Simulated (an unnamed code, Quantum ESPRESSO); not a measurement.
# ZrC (invented, zincblende type): band edges in two programs

Wanted: the same band-edge quantities of ZrC (invented, zincblende type) from two programs at one cell.

Program: Quantum ESPRESSO 7.5 and the unnamed code. Level of theory: DFT PBE, scalar-relativistic, plane waves, PseudoDojo stringent norm-conserving pseudopotentials, in the first sound run; inputs show where later runs differ. Results are calculated unless marked as measured.

## (1) The structure

It takes space group F-43m (No. 216, cubic). The conventional cell has a = 5.092 Å, b = 5.092 Å, c = 5.092 Å, α = 90.00°, β = 90.00°, γ = 90.00°. Nearest to Zr lie 4 C at 2.20 Å. Nearest to C lie 4 Zr at 2.20 Å. Farther neighbours are not listed.

## (2) Ground state, Quantum ESPRESSO

The self-consistent density of the unstrained cell, on which its band runs build.

scf.in reads:

```
&control
   calculation = 'scf'
   prefix = 'x'
   outdir = './tmp'
   pseudo_dir = './pseudo'
   tprnfor = .true.
   tstress = .true.
/
&system
   ibrav = 0
   nat = 2
   ntyp = 2
   ecutwfc = 82.0
   occupations = 'fixed'
   nbnd = 10
/
&electrons
   conv_thr = 1.0d-12
   mixing_beta = 0.7
   electron_maxstep = 100
/
ATOMIC_SPECIES
 Zr     91.2240  Zr.upf
 C      12.0110  C.upf
CELL_PARAMETERS angstrom
     0.000000000    2.545836114    2.545836114
     2.545836114    0.000000000    2.545836114
     2.545836114    2.545836114    0.000000000
ATOMIC_POSITIONS crystal
 Zr     0.000000000   0.000000000   0.000000000
 C      0.250000000   0.250000000   0.250000000
K_POINTS automatic
 10 10 10 0 0 0
```

The run is started by

```sh
OMP_NUM_THREADS=1 mpirun -n 4 pw.x -nk 4 -in scf.in > scf.out
```

What it wrote:

```text
Program PWSCF v.7.5

     This program is part of the open-source Quantum ESPRESSO suite
     for quantum simulation of materials; please cite
         "P. Giannozzi et al., J. Phys.:Condens. Matter 21 395502 (2009);
         "P. Giannozzi et al., J. Phys.:Condens. Matter 29 465901 (2017);
         "P. Giannozzi et al., J. Chem. Phys. 152 154105 (2020);
     in publications or presentations arising from this work. More details at

     Message from routine setup:
     using ibrav=0 with symmetry is DISCOURAGED, use correct ibrav instead

     G-vector sticks info
     --------------------
     sticks:   dense  smooth     PW     G-vecs:    dense   smooth      PW
     Sum        1039    1039    313                22227    22227    3695

     Using Slab Decomposition

     bravais-lattice index     =            0
     lattice parameter (alat)  =       6.8037  a.u.
     unit-cell volume          =     222.6988 (a.u.)^3
     number of atoms/cell      =            2
     number of atomic types    =            2
     number of electrons       =        16.00
     number of Kohn-Sham states=           10
     kinetic-energy cutoff     =      82.0000  Ry
     charge density cutoff     =     328.0000  Ry
     scf convergence threshold =      1.0E-12
     mixing beta               =       0.7000
     number of iterations used =            8  plain     mixing
     Exchange-correlation= PBE
                           (   1   4   3   4   0   0   0)

     celldm(1)=   6.803687  celldm(2)=   0.000000  celldm(3)=   0.000000
     celldm(4)=   0.000000  celldm(5)=   0.000000  celldm(6)=   0.000000

     crystal axes: (cart. coord. in units of alat)
               a(1) = (   0.000000   0.707107   0.707107 )
               a(2) = (   0.707107   0.000000   0.707107 )
               a(3) = (   0.707107   0.707107   0.000000 )

     reciprocal axes: (cart. coord. in units 2 pi/alat)
               b(1) = ( -0.707107  0.707107  0.707107 )
               b(2) = (  0.707107 -0.707107  0.707107 )
               b(3) = (  0.707107  0.707107 -0.707107 )

     PseudoPot. # 1 for Zr read from file:
     ./pseudo/Zr.upf
     Pseudo is Norm-conserving + core correction, Zval = 12.0
     Using radial grid of 1622 points,  6 beta functions with:
                l(1) =   0
                l(2) =   0
                l(3) =   1
                l(4) =   1
                l(5) =   2
                l(6) =   2

     PseudoPot. # 2 for C  read from file:
     ./pseudo/C.upf
     Pseudo is Norm-conserving + core correction, Zval =  4.0
     Using radial grid of 1248 points,  4 beta functions with:
                l(1) =   0
                l(2) =   0
                l(3) =   1
                l(4) =   1

     atomic species   valence    mass     pseudopotential
     Zr               12.00    91.22400     Zr( 1.00)
     C                 4.00    12.01100     C ( 1.00)

     24 Sym. Ops. (no inversion) found

   Cartesian axes

     site n.     atom                  positions (alat units)
         1        Zr     tau(   1) = (   0.0000000   0.0000000   0.0000000  )
         2        C      tau(   2) = (   0.3535534   0.3535534   0.3535534  )

     number of k points=    47
                       cart. coord. in units 2pi/alat
        k(    1) = (   0.0000000   0.0000000   0.0000000), wk =   0.0020000
        k(    2) = (   0.0707107   0.0707107  -0.0707107), wk =   0.0160000
        k(    3) = (   0.1414214   0.1414214  -0.1414214), wk =   0.0160000
        k(    4) = (   0.2121320   0.2121320  -0.2121320), wk =   0.0160000
        k(    5) = (   0.2828427   0.2828427  -0.2828427), wk =   0.0160000
        k(    6) = (  -0.3535534  -0.3535534   0.3535534), wk =   0.0080000
        k(    7) = (   0.1414214  -0.0000000   0.0000000), wk =   0.0120000
        k(    8) = (   0.2121320   0.0707107  -0.0707107), wk =   0.0480000
        k(    9) = (   0.2828427   0.1414214  -0.1414214), wk =   0.0480000
        k(   10) = (   0.3535534   0.2121320  -0.2121320), wk =   0.0480000
        k(   11) = (  -0.2828427  -0.4242641   0.4242641), wk =   0.0480000
        k(   12) = (  -0.2121320  -0.3535534   0.3535534), wk =   0.0480000
        k(   13) = (  -0.1414214  -0.2828427   0.2828427), wk =   0.0480000
        k(   14) = (  -0.0707107  -0.2121320   0.2121320), wk =   0.0480000
        k(   15) = (   0.0000000  -0.1414214   0.1414214), wk =   0.0240000
        k(   16) = (   0.2828427  -0.0000000   0.0000000), wk =   0.0120000
[...]
k(   40) = (   0.0000000  -0.2828427   0.4242641), wk =   0.0480000
        k(   41) = (  -0.1414214  -0.5656854   0.7071068), wk =   0.0480000
        k(   42) = (  -0.0707107  -0.4949747   0.6363961), wk =   0.0960000
        k(   43) = (   0.0000000  -0.4242641   0.5656854), wk =   0.0480000
        k(   44) = (  -0.7071068   0.1414214   0.0000000), wk =   0.0240000
        k(   45) = (  -0.1414214  -0.4242641   0.7071068), wk =   0.0480000
        k(   46) = (  -0.0707107  -0.3535534   0.6363961), wk =   0.0480000
        k(   47) = (  -0.7071068   0.2828427   0.0000000), wk =   0.0240000

     Dense  grid:    22227 G-vectors     FFT dimensions: (  40,  40,  40)

     Initial potential from superposition of free atoms

     starting charge      15.9976, renormalised to      16.0000
     Starting wfcs are   14 randomized atomic wfcs

     per-process dynamical memory:    23.3 Mb

     Self-consistent Calculation

     iteration #  1     ecut=    82.00 Ry     beta= 0.70
     Davidson diagonalization with overlap
     ethr =  1.00E-02,  avg # of iterations =  2.0

     total energy              =    -112.82369664 Ry
     estimated scf accuracy    <       0.98597321 Ry

     iteration #  2     ecut=    82.00 Ry     beta= 0.70
     Davidson diagonalization with overlap
     ethr =  6.16E-03,  avg # of iterations =  4.1

     total energy              =    -113.02674136 Ry
     estimated scf accuracy    <       1.92947754 Ry

     iteration #  3     ecut=    82.00 Ry     beta= 0.70
     Davidson diagonalization with overlap
     ethr =  6.16E-03,  avg # of iterations =  2.9

     total energy              =    -113.29790410 Ry
     estimated scf accuracy    <       0.03440632 Ry

     iteration #  4     ecut=    82.00 Ry     beta= 0.70
     Davidson diagonalization with overlap
     ethr =  2.15E-04,  avg # of iterations =  4.8

     total energy              =    -113.31914943 Ry
     estimated scf accuracy    <       0.01638371 Ry

     iteration #  5     ecut=    82.00 Ry     beta= 0.70
     Davidson diagonalization with overlap
     ethr =  1.02E-04,  avg # of iterations =  4.0

     total energy              =    -113.32469723 Ry
[...]
Davidson diagonalization with overlap
     ethr =  8.77E-11,  avg # of iterations =  3.9

     total energy              =    -113.32530017 Ry
     estimated scf accuracy    <          6.0E-10 Ry

     iteration # 13     ecut=    82.00 Ry     beta= 0.70
     Davidson diagonalization with overlap
     ethr =  3.75E-12,  avg # of iterations =  4.2

     total energy              =    -113.32530017 Ry
     estimated scf accuracy    <          5.5E-11 Ry

     iteration # 14     ecut=    82.00 Ry     beta= 0.70
     Davidson diagonalization with overlap
     ethr =  3.41E-13,  avg # of iterations =  3.2

     total energy              =    -113.32530017 Ry
     estimated scf accuracy    <          8.8E-12 Ry

     iteration # 15     ecut=    82.00 Ry     beta= 0.70
     Davidson diagonalization with overlap
     ethr =  1.00E-13,  avg # of iterations =  3.4

     End of self-consistent calculation

          k = 0.0000 0.0000 0.0000 (  2741 PWs)   bands (ev):

   -37.2124 -15.1251 -15.1251 -15.1251   0.9327   8.4998   8.4998   8.4998
    13.8380  13.8382

          k = 0.0707 0.0707-0.0707 (  2761 PWs)   bands (ev):

   -37.2088 -15.1674 -15.1309 -15.1309   1.0660   8.3366   8.5801   8.5801
    13.7299  13.7299

          k = 0.1414 0.1414-0.1414 (  2788 PWs)   bands (ev):

   -37.1993 -15.2763 -15.1459 -15.1459   1.4062   8.0739   8.7740   8.7740
    13.5869  13.5869

          k = 0.2121 0.2121-0.2121 (  2800 PWs)   bands (ev):

   -37.1875 -15.4074 -15.1644 -15.1644   1.7975   8.0362   8.9658   8.9658
    13.7085  13.7085

          k = 0.2828 0.2828-0.2828 (  2803 PWs)   bands (ev):

   -37.1779 -15.5109 -15.1793 -15.1793   2.0758   8.2777   9.0694   9.0694
    14.1684  14.1684

          k =-0.3536-0.3536 0.3536 (  2788 PWs)   bands (ev):

   -37.1742 -15.5499 -15.1849 -15.1849   2.1700   8.4617   9.0953   9.0953
    14.5195  14.5199

          k = 0.1414-0.0000 0.0000 (  2770 PWs)   bands (ev):

   -37.2076 -15.1674 -15.1398 -15.1398   1.1107   8.2199   8.6455   8.6455
    13.4153  13.9493

          k = 0.2121 0.0707-0.0707 (  2785 PWs)   bands (ev):

   -37.2000 -15.2483 -15.1574 -15.1516   1.3832   7.9734   8.8132   8.8430
    13.0689  13.9956

          k = 0.2828 0.1414-0.1414 (  2802 PWs)   bands (ev):

   -37.1890 -15.3680 -15.1768 -15.1705   1.7598   7.8950   8.9742   9.0623
    13.0186  14.1087

          k = 0.3536 0.2121-0.2121 (  2791 PWs)   bands (ev):

   -37.1787 -15.4763 -15.1927 -15.1907   2.0741   8.1187   9.0449   9.1959
    13.4116  14.4287

          k =-0.2828-0.4243 0.4243 (  2804 PWs)   bands (ev):

   -37.1730 -15.5339 -15.2098 -15.1938   2.2243   8.4494   9.0242   9.2286
    13.8736  14.5325

          k =-0.2121-0.3536 0.3536 (  2809 PWs)   bands (ev):

   -37.1743 -15.5210 -15.2148 -15.1850   2.1932   8.4258   8.9889   9.1946
    13.9676  14.2398

          k =-0.1414-0.2828 0.2828 (  2783 PWs)   bands (ev):

   -37.1819 -15.4426 -15.2054 -15.1676   1.9816   8.1035   8.9918   9.0874
    13.3798  14.2658

          k =-0.0707-0.2121 0.2121 (  2796 PWs)   bands (ev):

   -37.1929 -15.3276 -15.1839 -15.1481   1.6287   7.9752   8.8913   8.9131
    13.1889  13.9237

          k = 0.0000-0.1414 0.1414 (  2772 PWs)   bands (ev):

   -37.2032 -15.2218 -15.1554 -15.1341   1.2691   8.1298   8.6817   8.7419
    13.3848  13.8255

          k = 0.2828-0.0000 0.0000 (  2790 PWs)   bands (ev):

   -37.1949 -15.2749 -15.1781 -15.1781   1.5679   7.6964   9.0703   9.0703
    12.4981  14.2578

          k = 0.3536 0.0707-0.0707 (  2801 PWs)   bands (ev):

[...]
k = 0.4243 0.1414-0.1414 (  2773 PWs)   bands (ev):

[...]
k =-0.2121-0.4950 0.4950 (  2800 PWs)   bands (ev):

[...]
k =-0.1414-0.4243 0.4243 (  2787 PWs)   bands (ev):

[...]
k =-0.0707-0.3536 0.3536 (  2797 PWs)   bands (ev):

[...]
k = 0.0000-0.2828 0.2828 (  2804 PWs)   bands (ev):

[...]
k = 0.4243 0.0000-0.0000 (  2794 PWs)   bands (ev):

[...]
k = 0.4950 0.0707-0.0707 (  2795 PWs)   bands (ev):

[...]
k =-0.1414-0.5657 0.5657 (  2799 PWs)   bands (ev):

[...]
k =-0.0707-0.4950 0.4950 (  2802 PWs)   bands (ev):

[...]
k =-0.0000-0.4243 0.4243 (  2792 PWs)   bands (ev):

[...]
k = 0.5657-0.0000 0.0000 (  2790 PWs)   bands (ev):

[...]
k =-0.0707-0.6364 0.6364 (  2794 PWs)   bands (ev):

[...]
k = 0.0000-0.5657 0.5657 (  2812 PWs)   bands (ev):

[...]
k =-0.7071 0.0000 0.0000 (  2778 PWs)   bands (ev):

[...]
k = 0.2828 0.1414 0.0000 (  2800 PWs)   bands (ev):

[...]
k = 0.3536 0.2121-0.0707 (  2784 PWs)   bands (ev):

[...]
k =-0.2828-0.4243 0.5657 (  2785 PWs)   bands (ev):

[...]
k =-0.2121-0.3536 0.4950 (  2796 PWs)   bands (ev):

[...]
k = 0.4243 0.1414-0.0000 (  2796 PWs)   bands (ev):

[...]
k =-0.2121-0.4950 0.6364 (  2793 PWs)   bands (ev):

[...]
k =-0.1414-0.4243 0.5657 (  2794 PWs)   bands (ev):

[...]
k =-0.0707-0.3536 0.4950 (  2782 PWs)   bands (ev):

[...]
k = 0.0000-0.2828 0.4243 (  2790 PWs)   bands (ev):

   -37.1731 -15.4423 -15.2978 -15.1995   2.2778   8.1530   8.9005   9.6598
    12.8113  14.1238

          k =-0.1414-0.5657 0.7071 (  2797 PWs)   bands (ev):

   -37.1661 -15.4900 -15.2851 -15.2596   2.4856   7.4213   9.9353  10.4439
    11.7239  14.6354

          k =-0.0707-0.4950 0.6364 (  2797 PWs)   bands (ev):

   -37.1629 -15.4855 -15.3308 -15.2638   2.5750   7.7269   9.8563  10.6188
    11.4919  14.1765

          k = 0.0000-0.4243 0.5657 (  2799 PWs)   bands (ev):

   -37.1633 -15.4543 -15.3734 -15.2478   2.5646   8.1156   9.4555  10.4486
    11.5330  13.9441

          k =-0.7071 0.1414 0.0000 (  2806 PWs)   bands (ev):

   -37.1617 -15.5159 -15.3000 -15.2785   2.5999   7.3906  10.4351  10.7678
    11.3637  14.4136

          k =-0.1414-0.4243 0.7071 (  2781 PWs)   bands (ev):

   -37.1648 -15.4628 -15.3397 -15.2521   2.5252   8.0679   9.2161  10.4637
    11.8516  13.8889

          k =-0.0707-0.3536 0.6364 (  2790 PWs)   bands (ev):

   -37.1628 -15.4537 -15.3648 -15.2637   2.5811   8.2267   9.2368  10.6571
    11.4406  13.9031

          k =-0.7071 0.2828 0.0000 (  2782 PWs)   bands (ev):

   -37.1616 -15.4646 -15.3531 -15.2806   2.6148   7.9910   9.6406  10.7324
    11.2982  13.8649

     highest occupied, lowest unoccupied level (ev):    10.7812   11.2713

!    total energy              =    -113.32530017 Ry
     estimated scf accuracy    <          3.0E-13 Ry

     The total energy is the sum of the following terms:
     one-electron contribution =     -22.91398659 Ry
     hartree contribution      =      18.09830463 Ry
     xc contribution           =     -24.26776921 Ry
     ewald contribution        =     -84.24184900 Ry

     convergence has been achieved in  15 iterations

     Forces acting on atoms (cartesian axes, Ry/au):

     atom    1 type  1   force =    -0.00000000   -0.00000000    0.00000000
     atom    2 type  2   force =     0.00000000    0.00000000   -0.00000000

     Total force =     0.000000     Total SCF correction =     0.000000

     Computing stress (Cartesian axis) and pressure

          total   stress  (Ry/bohr**3)                   (kbar)     P=       -0.46
  -0.00000312  -0.00000000   0.00000000           -0.46       -0.00        0.00
  -0.00000000  -0.00000312   0.00000000           -0.00       -0.46        0.00
   0.00000000   0.00000000  -0.00000312            0.00        0.00       -0.46

     Writing all to output data dir ./tmp/x.save/ :
     XML data file, charge density, pseudopotentials, collected wavefunctions

   JOB DONE.
```

Wall time 7.6 s (4 MPI ranks of Arm Neoverse V2, shared host); peak memory 0.08 GiB.

This step gave:

```yaml
free_energy: -1541.8693 eV
energy_per_atom: -770.9346 eV
volume_per_atom: 16.50 Å³
pressure: -0.04600 GPa
gap_on_the_ground_state_mesh: 0.4901 eV
```

At this level the gap is 0.49 eV on the k-mesh of the self-consistent run, which can miss the band edges.

(Continued in part 2 of 5.)

[Launcher and loader lines and one remark on files are left out of these logs.]

[Logs are printed without paths, hosts, clocks, repeated set-up lines and the standing remarks that a program may print on its own settings, such as how far it seeks lower states.]

[Hosts, paths, dates, database ids (printed as entryN), source tags and the programs' standing remarks are cut or masked in the printed files.]
